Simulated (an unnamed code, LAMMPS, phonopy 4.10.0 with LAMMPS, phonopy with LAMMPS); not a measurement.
# CuSi3 (Fm-3m): what fitted potentials make of the phonons, part 4 of 4

How near do fitted potentials come to DFT for the vibrations of CuSi3 (Fm-3m)?

unnamed code; DFT PBEsol, scalar-relativistic, plane waves, PAW (first level; the others are named where they enter).

So far. Step 9 (Side by side: unnamed-code PBEsol and LAMMPS MEAM (Jelinek …): The two meshes share Γ alone, where the optical modes differ by 211.1 cm⁻¹ at most.

The structure was built from a prototype and need not be the compound's stable phase.

### Step 13. From forces to phonons, LAMMPS MEAM (Jelinek, AlSiMgCuFe)

Level of this step: MEAM (Jelinek, AlSiMgCuFe) interatomic potential (phonopy 4.10.0 with LAMMPS).

The input, phonons.py:

```python
import numpy as np
import phonopy

ph = phonopy.load('phonopy_disp.yaml', produce_fc=False, is_nac=False)
f = np.load('forces.npy')
ph.forces = f - f.mean(axis=1, keepdims=True)
ph.produce_force_constants()
ph.symmetrize_force_constants()
ph.run_mesh([3, 3, 3], is_gamma_center=True)
for q, w, x in zip(ph.mesh.qpoints, ph.mesh.weights, ph.mesh.frequencies):
    print('q', np.round(q, 4), 'weight', w, 'THz', np.round(x, 3))
ph.run_mesh([15, 15, 15], is_gamma_center=True)
ph.run_thermal_properties(temperatures=[100, 300], cutoff_frequency=0.05)
for t, F, S, C in zip(*ph.thermal_properties.thermal_properties):
    print(f'T {t:.0f} K  F {F:.3f} kJ/mol  S {S:.3f} J/K/mol  Cv {C:.3f} J/K/mol')
```

On the command line:

```console
> python phonons.py
```

The log of the run:

```text
q [0. 0. 0.] weight 1 THz [-0.     0.     0.     4.752  4.752  4.752 12.931 12.931 12.931 15.496
 15.496 15.496]
q [0.3333 0.     0.    ] weight 8 THz [ 2.836  2.836  3.763  4.636  4.636  5.677  9.495 11.504 11.504 14.04
 15.729 15.729]
q [0.3333 0.3333 0.    ] weight 6 THz [ 2.723  2.723  3.768  4.316  4.316  8.458  8.548 10.33  10.33  13.178
 15.943 15.943]
q [-0.3333  0.3333  0.    ] weight 12 THz [ 0.189  3.706  3.863  4.738  4.82   5.184  7.804 10.425 10.731 13.889
 15.24  15.792]
T 100 K  F 18.788 kJ/mol  S 29.073 J/K/mol  Cv 41.592 J/K/mol
T 300 K  F 5.508 kJ/mol  S 98.798 J/K/mol  Cv 82.881 J/K/mol
```

Worked out from the results:

* share of modes beyond 3i cm⁻¹ on the dense interpolated mesh: 0.009
* lowest frequency on the path: -82.26 cm⁻¹
* highest optical zone-centre mode (no LO-TO term): 516.9 cm⁻¹
* lowest optical zone-centre mode: 158.5 cm⁻¹
* lowest mode on the q mesh (acoustic ones at the zone centre apart): 6.32 cm⁻¹

No LO-TO term; unit eigenvectors of the mass-weighted matrix. Modes at Γ, with each element's share of the kinetic energy:

```
mode  frequency (cm⁻¹)  symmetry  Cu %  Si %
   1               0.0       T1u    43    57
   2               0.0       T1u    43    57
   3               0.0       T1u    43    57
   4             158.5       T1u    56    44
   5             158.5       T1u    56    44
   6             158.5       T1u    56    44
   7             431.3       T2g     0   100
   8             431.3       T2g     0   100
   9             431.3       T2g     0   100
  10             516.9       T1u     1    99
  11             516.9       T1u     1    99
  12             516.9       T1u     1    99
```

Frequencies (cm⁻¹) at each irreducible wavevector; negative means imaginary. Frequencies by wavevector:

```
   q (fractions)  star  mode 1  mode 2  mode 3  mode 4  mode 10  mode 11  mode 12
           0 0 0     1       0       0       0   158.5    516.9    516.9    516.9
      0.3333 0 0     8   94.61   94.61   125.5   154.6    468.3    524.7    524.7
 0.3333 0.3333 0     6   90.83   90.83   125.7     144    439.6    531.8    531.8
-0.3333 0.3333 0    12    6.32   123.6   128.9     158    463.3    508.4    526.8
```

Phonopy, no LO-TO term. The phonon branches at the labelled points (cm⁻¹):

```
    point  branch 1  branch 2  branch 3  branch 4  branch 9  branch 10  branch 11  branch 12
        Γ         0         0         0       158       431        517        517        517
  halfway       115       115       130       142       361        469        532        532
        X       -82       -82       111       158       368        376        529        529
  halfway       -74       -16       115       153       369        406        526        529
        U       -47       124       125       140       355        443        517        528
jump to K       -47       124       125       140       355        443        517        528
  halfway        50       100       131       138       398        498        514        521
        Γ         0         0         0       158       431        517        517        517
  halfway        75        75       135       160       397        492        523        523
        L       125       125       132       132       372        440        525        525
  halfway        80       102       136       144       356        473        502        530
        W        90       135       135       141       351        482        482        538
  halfway       -25        51       119       153       364        427        517        534
        X       -82       -82       111       158       368        376        529        529
```

The phonon density of states has structure finer than the step of the table below, so its rows give means over 20 cm⁻¹, whole bins alone (the curve runs from -90.4 to 564 cm⁻¹). Peaks (cm⁻¹: height): Cu 135.9: 0.0726; Si 74.2: 0.0238, 156.5: 0.0246, 349.8: 0.0539, 526.7: 0.0860.

Phonopy on the run's constants, 17x17x17 mesh, Gaussian sigma 4.7 cm-1. Phonon density of states against wavenumber; means over each step; values in 1/cm⁻¹/cell:

```
wavenumber (cm⁻¹)       Cu       Si
              -80   8.0e-5   6.1e-4
              -60   2.2e-4  0.00158
              -40   2.6e-4  0.00160
              -20   1.2e-4   8.9e-4
                0   5.6e-5   2.2e-4
               20   5.5e-4  0.00206
               40  0.00175  0.00448
               60  0.00581   0.0124
               80  0.00757   0.0188
              100  0.00721   0.0201
              120   0.0299   0.0143
              140   0.0591   0.0141
              160   0.0304   0.0197
              180  0.00241  0.00939
              200  0.00145  0.00948
              220  0.00112   0.0119
              240   3.5e-4  0.00867
              260   1.3e-4  0.00938
              280   1.0e-4  0.00983
              300   9.4e-5   0.0104
              320   2.2e-4   0.0185
              340   3.7e-4   0.0378
              360   2.0e-4   0.0383
              380   1.6e-5   0.0158
              400   1.4e-5  0.00800
              420   2.6e-5  0.00543
              440   3.8e-5  0.00620
              460   5.4e-5   0.0169
              480   5.2e-5   0.0184
              500   6.9e-5   0.0207
              520   1.8e-4   0.0601
              540   4.2e-5   0.0241
```

The thermal lines of the log leave the imaginary modes out and are not taken as results.

The highest optical mode at Γ goes from 208 cm⁻¹ in the first level to 517 cm⁻¹ in the same cell, which was relaxed with PBEsol and not with MEAM (Jelinek, AlSiMgCuFe). Between the solved points the interpolation dips to 82i cm⁻¹, which a larger supercell would have to confirm.

### Step 14. The two compared: unnamed-code PBEsol and LAMMPS MEAM (Jelinek, AlSiMgCuFe)

Numbers from this step:

```yaml
root_mean_square_difference: 236.4 cm⁻¹
largest_difference: 309.2 cm⁻¹
root_mean_square_difference_on_the_path: 186 cm⁻¹
largest_difference_on_the_path: 309.5 cm⁻¹
```

Optical modes, paired by symmetry label. Frequencies side by side, by row:

```
q (reciprocal lattice)  mode  unnamed PBEsol (cm⁻¹)  LAMMPS MEAM (Jelinek, AlSiMgCuFe) (cm⁻¹)
                 0 0 0     4                   133                                     158.5
                 0 0 0     5                   133                                     158.5
                 0 0 0     6                   133                                     158.5
                 0 0 0     7                 164.2                                     431.3
                 0 0 0     8                 164.2                                     431.3
                 0 0 0     9                 164.2                                     431.3
                 0 0 0    10                 207.7                                     516.9
                 0 0 0    11                 207.7                                     516.9
                 0 0 0    12                 207.7                                     516.9
```

Lines: unnamed-code PBEsol. Phonon branches along the path, in cm⁻¹:

```
  point  branch 1  branch 2  branch 3  branch 4  branch 9  branch 10  branch 11  branch 12
      Γ         0         0         0       133       164        208        208        208
halfway       -50       -50        58        58       163        212        232        232
      X      -105      -105        56        95       141        232        248        248
halfway      -102       -98        60        88       170        223        247        251
      U       -94       -76       -30        64       196        206        246        251
      K       -94       -76       -30        64       196        206        246        251
halfway       -64       -53       -40        47       163        224        225        228
      Γ         0         0         0       133       164        208        208        208
halfway       -36       -36       -33        89       172        220        220        220
      L       -82       -56       -56        22       179        224        227        227
halfway       -76       -75       -68        62       181        222        230        248
      W       -69       -69       -60        70       211        219        219        261
halfway       -98       -91        64        70       184        220        240        256
      X      -105      -105        56        95       141        232        248        248
```

The same for LAMMPS MEAM (Jelinek, AlSiMgCuFe):

```
point  branch 1  branch 2  branch 3  branch 4  branch 9  branch 10  branch 11  branch 12
    Γ         0         0         0       158       431        517        517        517
    X       -82       -82       111       158       368        376        529        529
    U       -47       124       125       140       355        443        517        528
    K       -47       124       125       140       355        443        517        528
    Γ         0         0         0       158       431        517        517        517
    L       125       125       132       132       372        440        525        525
    W        90       135       135       141       351        482        482        538
    X       -82       -82       111       158       368        376        529        529
```

Differences on the mesh leave out the acoustic modes at Γ and count each listed wavevector once.

The two meshes share Γ alone, where the optical modes differ by 309.2 cm⁻¹ at most.

### Step 15. All levels side by side

Results are set side by side.

No LO-TO term in any row. Ladder, by row:

```
                                       level  volume (Å³/atom)  highest (cm⁻¹)  mean of the real modes (cm⁻¹)  deepest imaginary point, path included (cm⁻¹; 0: none)  zero-point energy (eV/cell)  CPU time (s)  supercell
                              unnamed PBEsol             13.66           261.1                            151                                                  -105.3                            –         129.3      2x2x2
LAMMPS MEAM (Jelinek, AlSiMgCuFe) (own cell)             14.93             430                          226.5                                                       0                       0.1684             –      3x3x3
           LAMMPS MEAM (Jelinek, AlSiMgCuFe)             13.66             538                          279.1                                                   -82.3                            –             –      3x3x3
```

The highest mode spans 261.1 to 538.0 cm⁻¹ over the rows.

### Step 16. Summary of results

```yaml
space_group_after_relaxation: Fm-3m
volume_per_atom: 13.7 Å³
volume_expansion_coefficient_at_300_k_lattice_part_meam_jelinek_alsimgcufe: 41.3 1e-6/K
bulk_modulus_at_300_k_lattice_part_meam_jelinek_alsimgcufe: 132.8 GPa
lattice_thermal_conductivity_at_300_k_lattice_part_meam_jelinek_alsimgcufe: 0.243 W/(m K)
highest_optical_zone_centre_mode_no_lo_to_term_first_level: 207.7 cm⁻¹
lowest_mode_on_the_q_mesh_acoustic_ones_at_the_zone_centre_apart_first_level: -105.3 cm⁻¹
highest_frequency_dft_pbesol: 261.1 cm⁻¹
highest_frequency_lammps_meam_jelinek_alsimgcufe_own_cell: 430 cm⁻¹
highest_frequency_lammps_meam_jelinek_alsimgcufe: 538 cm⁻¹
```

In the first level's cell, LAMMPS MEAM (Jelinek, AlSiMgCuFe) misses unnamed-code PBEsol by 71 % of its highest frequency (root mean square, along the path where the supercells differ). Each in its own relaxed cell, LAMMPS MEAM (Jelinek, AlSiMgCuFe) misses unnamed-code PBEsol by 50 % of its highest frequency (root mean square, along the path where the supercells differ). With unnamed-code PBEsol, CuSi3 is unstable, with a mode at 105i cm⁻¹, and its spectrum reaches 261 cm⁻¹. On stability, LAMMPS MEAM (Jelinek, AlSiMgCuFe) (own cell) disagrees with the reference. The conductivity holds three-phonon scattering in the relaxation-time approximation alone, on one supercell and mesh, none of them varied; electrons, boundaries and four-phonon events are left out. The quasi-harmonic expansion leaves out anharmonicity at fixed volume and the electrons' free energy. Fitted and semiempirical models are trusted only near the systems that they were fitted to. In a metal the frequencies hang on the k mesh and the smearing, most of all near Kohn anomalies. The runs are without spin polarisation, although the cell has an odd electron count or an open d or f shell, so a magnetic state was not tested. The structure is a hypothetical one, built on a prototype. At 300 K the volume is 1.5 % above the static minimum of the scan, which a comparison of a static cell with room-temperature data leaves out.

Measured cost of this study's runs, whether or not they are used above (CuSi3), on shared hosts:

| program | run | level | atoms | k-mesh | cutoff | q-mesh | supercell | hardware | runs | wall time |
| --- | --- | --- | --- | --- | --- | --- | --- | --- | --- | --- |
| unnamed code | SCF | PBEsol | 4 | 6×6×6 | 420 eV | – | – | 2 threads of Arm Neoverse V1 | 1 | 0.74 s |
| unnamed code | cell relaxation | PBEsol | 4 | 10×10×10 | 420 eV | – | – | 2 threads of Arm Neoverse V1 | 2 | 4.8 to 5 s each |
| unnamed code | DFPT phonons | PBEsol | 4 | 8×8×8 | 420 eV | 2×2×2 | – | 2 threads of Arm Neoverse V1 | 1 | 66 s |

[Host names and launcher messages were left out of these logs when they were recorded.]

[Logs are printed without paths, hosts, clocks, repeated set-up lines and the standing remarks that a program may print on its own settings, such as how far it seeks lower states.]

[Hosts, paths, dates, database ids (printed as entryN), source tags and the programs' standing remarks are cut or masked in the printed files.]
